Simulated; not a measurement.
**ScBr3 (model cell, started as ReO3 type): a soft mode frozen in**

Aim: this structure of ScBr3 (model cell, started as ReO3 type) is to be tested for unstable modes, and one is followed downhill.

Method: DFT PBE, scalar-relativistic, plane waves, PAW.

The structure was built from a prototype and need not be the compound's stable phase.

**1. Starting point**

It takes space group Pm-3m (No. 221, cubic). The conventional cell has a = 5.303 Å, b = 5.303 Å, c = 5.303 Å, α = 90.00°, β = 90.00°, γ = 90.00°. Nearest to Sc lie 6 Br at 2.65 Å. Nearest to Br lie 2 Sc at 2.65 Å. Farther neighbours and most contacts between anions are not listed.

**2. Phonons on a q mesh**

The cell comes from relaxations at this level that are not shown. Stability and thermal properties need the whole zone. Linear response on a 2×2×2 q mesh gives force constants as far as a supercell of that size would, and the tensors from the zone-centre run are typed in so that the long-range dipole term is interpolated apart.

File input.yaml:

```yaml
crystal:
  lattice:
    - [5.3026677819, 0.0, 0.0]
    - [0.0, 5.3026677819, 0.0]
    - [0.0, 0.0, 5.3026677819]
  atoms:
    - { symbol: Sc, position: [0.0, 0.0, 0.0] }
    - { symbol: Br, position: [0.5, 0.0, 0.0] }
    - { symbol: Br, position: [0.0, 0.5, 0.0] }
    - { symbol: Br, position: [0.0, 0.0, 0.5] }
kpoints:
  mp_grid: { grid: [6, 6, 6] }
hamiltonian:
  xc: pbe
scf:
  occupations: { method: fixed }
output:
  eigenvalues: true
phonons:
  method: dfpt
  qmesh: [2, 2, 2]
  temperatures: { t_max: 1000, t_step: 50 }
  qpath:
    path:
      - [[0.0, 0.0, 0.0], [0.0, 0.5, 0.0], [0.5, 0.5, 0.0], [0.0, 0.0, 0.0], [0.5, 0.5, 0.5], [0.0, 0.5, 0.0]]
      - [[0.5, 0.5, 0.5], [0.5, 0.5, 0.0]]
    npoints: 10
  non_analytic_term:
    high_frequency_dielectric_tensor: [[4.3403, 0.0, 0.0], [0.0, 4.3403, 0.0], [0.0, 0.0, 4.3403]]
    born_effective_charges:
      - { species: Sc, tensor: [[5.1803, 0.0, 0.0], [0.0, 5.1803, 0.0], [0.0, 0.0, 5.1803]] }
      - { species: Br, tensor: [[-4.1901, 0.0, 0.0], [0.0, -0.4951, 0.0], [0.0, 0.0, -0.4951]] }
      - { species: Br, tensor: [[-0.4951, 0.0, 0.0], [0.0, -4.1901, 0.0], [0.0, 0.0, -0.4951]] }
      - { species: Br, tensor: [[-0.4951, 0.0, 0.0], [0.0, -0.4951, 0.0], [0.0, 0.0, -4.1901]] }
    source: "zone-centre run at this cell"
```

Launch:

```bash
$ dft run input.yaml --threads 4 --pin off --max-ram 7168MiB --backend cpu --events-out ev --progress --plain --runs-dir out
```

Numbers of over 12 decimals in the logs are rounded to 6 here.

The program printed:

```text
Engine: dft, aarch64-unknown-linux-gnu
Pseudopotentials: kind: paw
Pseudopotential: Sc, paw, valence charge 11, recommended cutoff 420 eV (normal), Sc.paw
Pseudopotential: Br, paw, valence charge 7, recommended cutoff 420 eV (normal), Br.paw
Functional definition: PBE
  parameter kappa = 0.804
  parameter beta = 0.066725
  exchange = pbe_x(kappa = kappa, mu = beta*pi^2/3)
  correlation = pbe_c(beta = beta)
Crystal: 4 atoms, lattice volume = 149.102 Å³
Basis set: ecut = 420 eV, 2945 PW (Γ), exchange–correlation on 72×72×72 points (8 copies of the dense FFT grid, shifted against one another)
Bands: 20, of which v1, the nominal top of the filled ones, is band 16 counted from 1 (15 counted from 0)
Symmetry: 48 space group operations
k-points: 20 of 216
Non-local potential: Sc, projectors of the file, l = 0: 3, l = 1: 2, l = 2: 3, l = 3: 1
Non-local potential: Br, projectors of the file, l = 0: 2, l = 1: 2, l = 2: 2
PAW form: soft (Blöchl's): semilocal exchange-correlation on the pseudo side does not see the compensation charge
PAW one-centre angular grid: Sc, 590 points (default); XC on 64 Gauss nodes
PAW one-centre angular grid: Br, 110 points (default); XC on 64 Gauss nodes
Initial density: superposition of atomic densities (neutral atoms: chi_scale 0, normalization atom), corrected by the library's trained network
Initial wavefunctions: pseudopotential atomic-orbital guess
Functional: x = pbe(κ = 0.804, μ = 0.219515), c = pbe(β = 0.066725)
SCF iter   1: F=—  HF=-10491.669148 eV  |F-HF|=—  |Δ(HF+E_count)|=         —  Δρ=1.44e-3  dr2=6.16e-3  ethr=1.77e-3  ⟨swp⟩=4.7  Hψ=1821  notcnv=0  defer=24
preconditioner: auto → Resta (q_TF=auto, 2.111 Å⁻¹)  ε∞=5.0  [insulator: Δε(μ)=1.838 eV  Ē_g=7.482 eV  n_scr=26 (ndim 8)  ℏωp=14.9 eV  f_vac=0.214  ε∞_Penn≈5.0  vacuum switching on, ρ_ref=4.1e-3 e/Å³]
SCF iter   2: F=—  HF=-10491.669257 eV  |F-HF|=—  |Δ(HF+E_count)|=   1.09e-4  Δρ=4.38e-4  dr2=2.21e-4  ethr=1.93e-5  ⟨swp⟩=3.0  Hψ=826  notcnv=0  defer=36
SCF iter   3: F=—  HF=-10491.669231 eV  |F-HF|=—  |Δ(HF+E_count)|=   2.56e-5  Δρ=2.04e-4  dr2=8.43e-5  ethr=6.92e-7  ⟨swp⟩=2.0  Hψ=762  notcnv=0  defer=35
SCF iter   4: F=—  HF=-10491.669213 eV  |F-HF|=—  |Δ(HF+E_count)|=   1.77e-5  Δρ=7.20e-5  dr2=1.02e-5  ethr=2.64e-7  ⟨swp⟩=2.6  Hψ=607  notcnv=0  defer=27
SCF iter   5: F=—  HF=-10491.669209 eV  |F-HF|=—  |Δ(HF+E_count)|=   4.24e-6  Δρ=1.17e-5  dr2=5.35e-7  ethr=3.19e-8  ⟨swp⟩=3.0  Hψ=781  notcnv=0  defer=1
SCF iter   6: F=—  HF=-10491.669212 eV  |F-HF|=—  |Δ(HF+E_count)|=   2.48e-6  Δρ=2.24e-6  dr2=1.52e-8  ethr=1.67e-9  ⟨swp⟩=2.2  Hψ=538  notcnv=0
SCF iter   7: F=—  HF=-10491.669212 eV  |F-HF|=—  |Δ(HF+E_count)|=   4.92e-9  Δρ=4.43e-7  dr2=5.95e-10  ethr=4.76e-11  ⟨swp⟩=2.0  Hψ=558  notcnv=0
SCF iter   8: F=—  HF=-10491.669212 eV  |F-HF|=—  |Δ(HF+E_count)|=  4.00e-11  Δρ=9.20e-8  dr2=1.68e-11  ethr=1.86e-12  ⟨swp⟩=2.5  Hψ=598  notcnv=0
SCF iter   9: F=-10491.669212 eV  HF=-10491.669212 eV  |F-HF|=7.28e-12  |Δ(HF+E_count)|=  1.46e-11  Δρ=2.26e-8  dr2=1.01e-12  ethr=1.00e-12  ⟨swp⟩=8.0  Hψ=2283  notcnv=0
SCF 1 converged in 9 iterations: F = -10491.669212 eV  dr2 = 1.01e-12
  greatest PAW one-centre occupation: 0.998 electrons in one spin orbital (limit 2), on the Sc atom at site 0 (counted from 0), in its partial waves of l = 0
NSCF: frozen V_eff on 20 k-points
NSCF: frozen V_eff on 64 k-points
DFPT response loops at q = (0, 0, 0) (fractional): preconditioner auto → none (the input reference at scf.mixing.eps_inf says where Resta's filter doesn't serve); β = 0.50; Broyden in place of MSR1
NSCF: frozen V_eff on 128 k-points
DFPT response loops at q = (0, 0, -0.5) (fractional): mixed as the last ones told, above
NSCF: frozen V_eff on 128 k-points
DFPT response loops at q = (0, -0.5, -0.5) (fractional): mixed as the last ones told, above
NSCF: frozen V_eff on 128 k-points
DFPT response loops at q = (-0.5, -0.5, -0.5) (fractional): mixed as the last ones told, above
SCF converged after 9 iterations
Free energy (F): -10491.669212 eV
Harris-Foulkes:  -10491.669212 eV  (|F-HF|=7.28e-12)
Internal energy: -10491.669212 eV  (E = F + TS)
E sigma→0 (E₀):  -10491.669212 eV
Fermi energy:    1.064710 eV
--- Per-component energies (eV) ---
  E_band       = -347.576049
  E_kinetic    = 660.556053
  E_local      = -2340.940840  (includes V_loc(G=0)·N_el)
  E_nonlocal   = 290.458799
  E_hartree    = 815.755300
  E_xc         = -898.353577
  E_vxc        = -440.363049  (∫ρ·V_xc dr)
  E_paw        = -7693.988015  (= ΣΔE_a)
  E_vpaw       = -148.797635  (= ΣTr[D̂ρ^β])
  E_aug_tail   = 0.000009  (compensation charges beyond the density's cutoff)
  E_ewald      = -1325.156940
  E_smearing   = -0.000000  (= −TS)
  E_closure    = 0.000000  (closes the sum)
  Σ components = -10491.669212   (vs F -10491.669212, Δ=0.00e0)
--- Band table (eV; the first three rows and the last of 20) ---
  k-point 0: bands = [... 12 lower, 0.2857, 0.5027, 0.5027, 0.5027, 2.9688, 2.9688, 2.9688, 3.6700]
  k-point 1: bands = [... 12 lower, 0.1586, 0.2466, 0.4438, 0.4438, 2.9733, 3.2333, 3.2333, 3.6706]
  k-point 2: bands = [... 12 lower, -0.2159, 0.1707, 0.4247, 0.4247, 2.9823, 3.6719, 3.7102, 3.7102]
  k-point 19: bands = [... 12 lower, -1.4233, 1.0647, 1.0647, 1.0647, 4.2879, 4.2879, 4.2879, 6.5159]
--- Phonons (Γ-DFPT): 3 representative perturbations + reference (Σ response iterations 9) ---
  ASR residual: 5.752e-5 → 0.000e0 eV/Å²; symmetrization residual: 6.879e-6 eV/Å²
  ASR residual per site (eV/Å²): 5.75e-5 4.06e-5 4.06e-5 4.06e-5
  Γ frequencies (cm⁻¹): 0.00 0.00 0.00 44.54 44.54 44.54 45.22 45.22 45.22 148.70 148.70 148.70
--- Phonons (arbitrary-q DFPT): 4 irreducible q on the 2×2×2 mesh ---
  q = [0.0000, 0.0000, 0.0000] (star 1, of the zone-centre solve; hermiticity 3.12e-6, symmetrization 5.19e-13): -0.00 -0.00 0.00 44.54 44.54 44.54 45.22 45.22 45.22 148.70 148.70 148.70
  q = [0.0000, 0.0000, -0.5000] (star 3, 7 solved perturbations in 400 linear systems a pass and spin channel, the states on 64 of 216 k-point pairs; hermiticity 1.13e-6, symmetrization 1.04e-7): 31.33 31.33 47.26 54.42 54.42 55.45 55.45 58.94 145.99 145.99 187.54 236.64
  q = [0.0000, -0.5000, -0.5000] (star 3, 7 solved perturbations in 400 linear systems a pass and spin channel, the states on 64 of 216 k-point pairs; hermiticity 6.34e-7, symmetrization 2.21e-7): -33.23 53.48 53.48 55.33 55.33 62.47 82.04 123.93 143.17 200.46 239.69 239.69
  q = [-0.5000, -0.5000, -0.5000] (star 1, 3 solved perturbations in 144 linear systems a pass and spin channel, the states on 64 of 216 k-point pairs; hermiticity 3.12e-7, symmetrization 8.38e-8): -33.19 -33.19 -33.19 81.85 81.85 81.85 119.22 119.22 211.17 244.76 244.76 244.76
  sum rule: each row above includes the acoustic sum rule's correction from the zone centre's row sums; it moved no ω² by more than (0.59 cm⁻¹)²
  mesh force constants: q→R imaginary residual 2.16e-40; ASR residual 5.752e-5 → 0.000e0 eV/Å²; symmetrization residual 8.882e-15 eV/Å²
  interpolated dispersion: 63 rows × 12 modes
  density of states and harmonic sums: on the 12×12×12 q-mesh, interpolated from the force constants of a 2×2×2 supercell (with the dipole–dipole term of supplied tensors)
  largest difference from the sums on the solved wave vectors: F 1.49e-1 eV, S 2.01e-4 and C_V 5.12e-5 eV/K
  zero-point energy: 0.076147 eV/cell   skipped modes (ω ≤ 0): 58, of them read as no rigid motion or as one in doubt: 55 (5.278e-1 modes/cell left out, lowest -33.23 cm⁻¹)   left out of the sums: 4.41e-2 of the cell's modes: C_V's classical limit lies that fraction below 3 k_B per atom; for a crystal, a wire or a layer, F and S can be off by more, and a phonons.interpolated_qmesh denser along its periods is the remedy for the sampling
```

It took 69 s on 4 threads of Arm Neoverse V2, shared host; peak memory 0.82 GiB; 4.5 min of CPU time.

Reading the cycles: dr2 is the Hartree energy of the density residual (eV), the measure of convergence; HF is the Harris–Foulkes estimate of the energy, which meets the free energy F at convergence.

This step gave:

* gap on the k-mesh: 1.904 eV
* volume per atom: 37.28 Å³
* sum-rule residual before enforcement: 5.75e-5 eV/Å²
* lowest frequency on the path: -33.23 cm⁻¹
* point group: m-3m
* highest frequency on the path or at a solved wavevector: 280.1 cm⁻¹
* highest optical mode at the zone centre (no LO-TO term): 148.7 cm⁻¹
* lowest optical zone-centre mode: 44.54 cm⁻¹
* lowest mode on the q mesh (acoustic modes at Γ apart): -33.23 cm⁻¹

Frequencies (cm⁻¹) solved at each irreducible wavevector; negative means imaginary. Frequencies by wavevector, by row:

| q in reciprocal lattice units | star | mode 1 | mode 2 | mode 3 | mode 4 | mode 10 | mode 11 | mode 12 |
| --- | --- | --- | --- | --- | --- | --- | --- | --- |
| 0 0 0 | 1 | 0 | 0 | 0 | 44.5 | 148.7 | 148.7 | 148.7 |
| 0 0 -0.5 | 3 | 31.3 | 31.3 | 47.3 | 54.4 | 146 | 187.5 | 236.6 |
| 0 -0.5 -0.5 | 3 | -33.2 | 53.5 | 53.5 | 55.3 | 200.5 | 239.7 | 239.7 |
| -0.5 -0.5 -0.5 | 1 | -33.2 | -33.2 | -33.2 | 81.8 | 244.8 | 244.8 | 244.8 |

Interpolated from a 2×2×2 q mesh, with the LO-TO term (at Γ the limit along the path; where Γ stands inside the path, tables give the limit on arrival). Phonon branches along the path, in cm⁻¹:

| point | branch 1 | branch 2 | branch 3 | branch 4 | branch 9 | branch 10 | branch 11 | branch 12 |
| --- | --- | --- | --- | --- | --- | --- | --- | --- |
| Γ | 0 | 0 | 0 | 44 | 91 | 149 | 149 | 280 |
| halfway | 24 | 24 | 46 | 48 | 131 | 147 | 147 | 266 |
| X | 31 | 31 | 47 | 54 | 146 | 146 | 188 | 237 |
| halfway | 9 | 44 | 46 | 53 | 145 | 158 | 216 | 236 |
| M | -33 | 54 | 54 | 55 | 143 | 200 | 240 | 240 |
| halfway | 22 | 37 | 44 | 50 | 140 | 146 | 160 | 258 |
| Γ | 0 | 0 | 0 | 44 | 91 | 149 | 149 | 280 |
| halfway | 22 | 22 | 25 | 66 | 146 | 169 | 169 | 253 |
| R | -33 | -33 | -33 | 82 | 211 | 245 | 245 | 245 |
| halfway | -3 | 16 | 23 | 66 | 160 | 178 | 227 | 238 |
| X | 31 | 31 | 47 | 54 | 146 | 146 | 188 | 237 |
| jump to R | -33 | -33 | -33 | 82 | 211 | 245 | 245 | 245 |
| halfway | -33 | 11 | 11 | 75 | 173 | 217 | 242 | 242 |
| M | -33 | 54 | 54 | 55 | 143 | 200 | 240 | 240 |

Symmetry leaves 4 wavevectors to solve. The lowest mode among them, the acoustic zeros apart, lies at q = (0, -0.5, -0.5) and is imaginary, 33.2i cm⁻¹, so the energy falls along it.

**3. The mode frozen in, largest atomic shift 0 Å**

The mode followed lies at q = (-0.5, -0.5, -0.5) with frequency 33.2i cm⁻¹ and is 3-fold degenerate, the softest among the wavevectors solved. At small amplitude the distorted cell has space group no. 167 by a symmetry search on the positions. The undistorted cell that holds it gives the zero of energy on the same k mesh.

System of this step: ScBr3 (model cell, started as ReO3 type). The structure is cubic, space group Pm-3m (No. 221). Conventional cell: a = 5.303 Å, b = 5.303 Å, c = 5.303 Å, α = 90.00°, β = 90.00°, γ = 90.00°. Nearest to Sc lie 6 Br at 2.65 Å. Nearest to Br lie 2 Sc at 2.65 Å. Farther neighbours and most contacts between anions are not listed.

File input.yaml:

```yaml
crystal:
  lattice:
    - [5.3026677819, 5.3026677819, 0.0]
    - [5.3026677819, 0.0, 5.3026677819]
    - [5.3026677819, 0.0, -5.3026677819]
  atoms:
    - { symbol: Sc, position: [0.0, 0.5, 0.5] }
    - { symbol: Sc, position: [0.0, 0.0, 0.0] }
    - { symbol: Br, position: [0.0, 0.25, 0.25] }
    - { symbol: Br, position: [0.0, 0.75, 0.75] }
    - { symbol: Br, position: [0.5, 0.25, 0.25] }
    - { symbol: Br, position: [0.5, 0.75, 0.75] }
    - { symbol: Br, position: [0.0, 0.25, 0.75] }
    - { symbol: Br, position: [0.0, 0.75, 0.25] }
kpoints:
  mp_grid: { grid: [6, 6, 6] }
hamiltonian:
  xc: pbe
scf:
  occupations: { method: gaussian, width: 0.02 }
output:
  forces: true
  stress: true
  eigenvalues: true
```

The program printed:

```text
[...]
Crystal: 8 atoms, lattice volume = 298.204 Å³
Basis set: ecut = 420 eV, 5817 PW (Γ), exchange–correlation on 108×108×108 points (8 copies of the dense FFT grid, shifted against one another)
Bands: 40, of which v1, the nominal top of the filled ones, is band 32 counted from 1 (31 counted from 0)
Symmetry: 96 space group operations
[...]
k-points: 16 of 216
[...]
k-point 0: bands = [... 28 lower, 0.5027, 1.0648, 1.0648, 1.0648, 2.9691, 2.9691, 2.9691, 3.6703, ... 3 higher]
  k-point 1: bands = [... 28 lower, 0.4388, 0.9637, 0.9637, 1.0045, 3.0949, 3.1125, 3.1125, 3.8411, ... 3 higher]
  k-point 2: bands = [... 28 lower, 0.4600, 0.7303, 0.7303, 0.8469, 3.3614, 3.4250, 3.4250, 3.9657, ... 3 higher]
  k-point 15: bands = [... 28 lower, 0.2134, 0.2169, 0.4589, 0.8937, 3.2468, 3.7173, 3.8564, 3.9373, ... 3 higher]
[key lines of the parts left out:]
SCF converged after 6 iterations
Free energy (F): -20983.338613 eV
Fermi energy:    2.016924 eV
P = ⅓ Tr σ = 0.0027 GPa (0.027 kbar)
```

The job ended after 2.5 s (4 threads; peak memory 0.74 GiB).

Numbers from this step:

- pressure: 0.002657 GPa
- energy from the undistorted cell: 0 meV/atom

At this level the gap is 1.90 eV on the k-mesh of the self-consistent run, which can miss the band edges.

**4. The mode frozen in, largest atomic shift 0.6 Å**

The atoms are moved along the unstable eigenvector, the largest shift by 0.6 Å, with the cell fixed.

input.yaml, the sections that differ from step 3:

```yaml
crystal:
  lattice:
    - [5.3026677819, 5.3026677819, 0.0]
    - [5.3026677819, 0.0, 5.3026677819]
    - [5.3026677819, 0.0, -5.3026677819]
  atoms:
    - { symbol: Sc, position: [0.0, 0.5, 0.5] }
    - { symbol: Sc, position: [0.0, 0.0, 0.0] }
    - { symbol: Br, position: [0.0800095511, 0.25, 0.1699904489] }
    - { symbol: Br, position: [-0.0800095511, 0.75, 0.8300095511] }
    - { symbol: Br, position: [0.5, 0.3300095511, 0.25] }
    - { symbol: Br, position: [0.5, 0.6699904489, 0.75] }
    - { symbol: Br, position: [0.0800095511, 0.1699904489, 0.6699904489] }
    - { symbol: Br, position: [-0.0800095511, 0.8300095511, 0.3300095511] }
# kpoints, hamiltonian, scf, output: as in step 3
```

The program printed:

```text
[...]
Crystal: 8 atoms, lattice volume = 298.204 Å³
Basis set: ecut = 420 eV, 5817 PW (Γ), exchange–correlation on 108×108×108 points (8 copies of the dense FFT grid, shifted against one another)
Bands: 40, of which v1, the nominal top of the filled ones, is band 32 counted from 1 (31 counted from 0)
Symmetry: 12 space group operations
[...]
k-points: 32 of 216
[...]
k-point 0: bands = [... 28 lower, 0.5772, 0.6741, 0.8559, 0.8559, 3.0234, 3.0234, 3.0570, 3.4988, ... 3 higher]
  k-point 1: bands = [... 28 lower, 0.5951, 0.6410, 0.8291, 0.8355, 3.1161, 3.1227, 3.1539, 3.6037, ... 3 higher]
  k-point 2: bands = [... 28 lower, 0.5271, 0.6267, 0.7485, 0.7582, 3.3312, 3.3353, 3.3764, 3.7441, ... 3 higher]
  k-point 31: bands = [... 28 lower, 0.5083, 0.5083, 0.5083, 0.5083, 3.5902, 3.5902, 3.6471, 3.6471, ... 3 higher]
[key lines of the parts left out:]
SCF converged after 7 iterations
Free energy (F): -20983.479397 eV
Fermi energy:    1.939676 eV
P = ⅓ Tr σ = -2.1018 GPa (-21.018 kbar)
```

Elapsed: 4.8 s, on 4 threads; peak memory 0.82 GiB.

This step gave:

- pressure: -2.102 GPa
- gap on the k-mesh: 2.167 eV
- energy from the undistorted cell: -17.60 meV/atom

The energy, extrapolated to zero smearing, is -17.60 meV/atom against the undistorted cell.

The run ends at a pressure of -2.10 GPa, with forces up to 0.025 eV/Å.

**5. Energy along the mode, all amplitudes (two of the runs are shown above)**

An imaginary frequency means negative curvature, so the energy should fall and then rise again as anharmonic terms take over.

This step gave:

- depth at the lowest point sampled: 17.60 meV/atom
- largest atomic shift at that point: 0.6 Å

Energy from the parent against largest atomic shift:

| largest atomic shift (Å) | energy from the parent (meV/atom) |
| --- | --- |
| 0.000 | 0 |
| 0.040 | -0.194 |
| 0.080 | -0.767 |
| 0.140 | -2.29 |
| 0.220 | -5.35 |
| 0.320 | -10.1 |
| 0.450 | -15.9 |
| 0.600 | -17.6 |

Displacement at unit largest shift by atom:

| atom | x (Å) | y (Å) | z (Å) | size |
| --- | --- | --- | --- | --- |
| Sc1 | 0.000 | 0.000 | 0.000 | 0.000 |
| Sc2 | 0.000 | 0.000 | 0.000 | 0.000 |
| Br3 | 0.000 | 0.707 | 0.707 | 1.000 |
| Br4 | 0.000 | -0.707 | -0.707 | 1.000 |
| Br5 | 0.707 | 0.000 | 0.707 | 1.000 |
| Br6 | -0.707 | 0.000 | -0.707 | 1.000 |
| Br7 | -0.707 | 0.707 | 0.000 | 1.000 |
| Br8 | 0.707 | -0.707 | 0.000 | 1.000 |

The lowest of the steps tried is the last one, at 0.6 Å, 17.6 meV/atom below the parent; the bottom of the well need not coincide with a step.

(Continued in part 2 of 2.)

[Logs are printed without paths, hosts, clocks, repeated set-up lines and the standing remarks that a program may print on its own settings, such as how far it seeks lower states.]

[Hosts, paths, dates, database ids (printed as entryN), source tags and the programs' standing remarks are cut or masked in the printed files.]
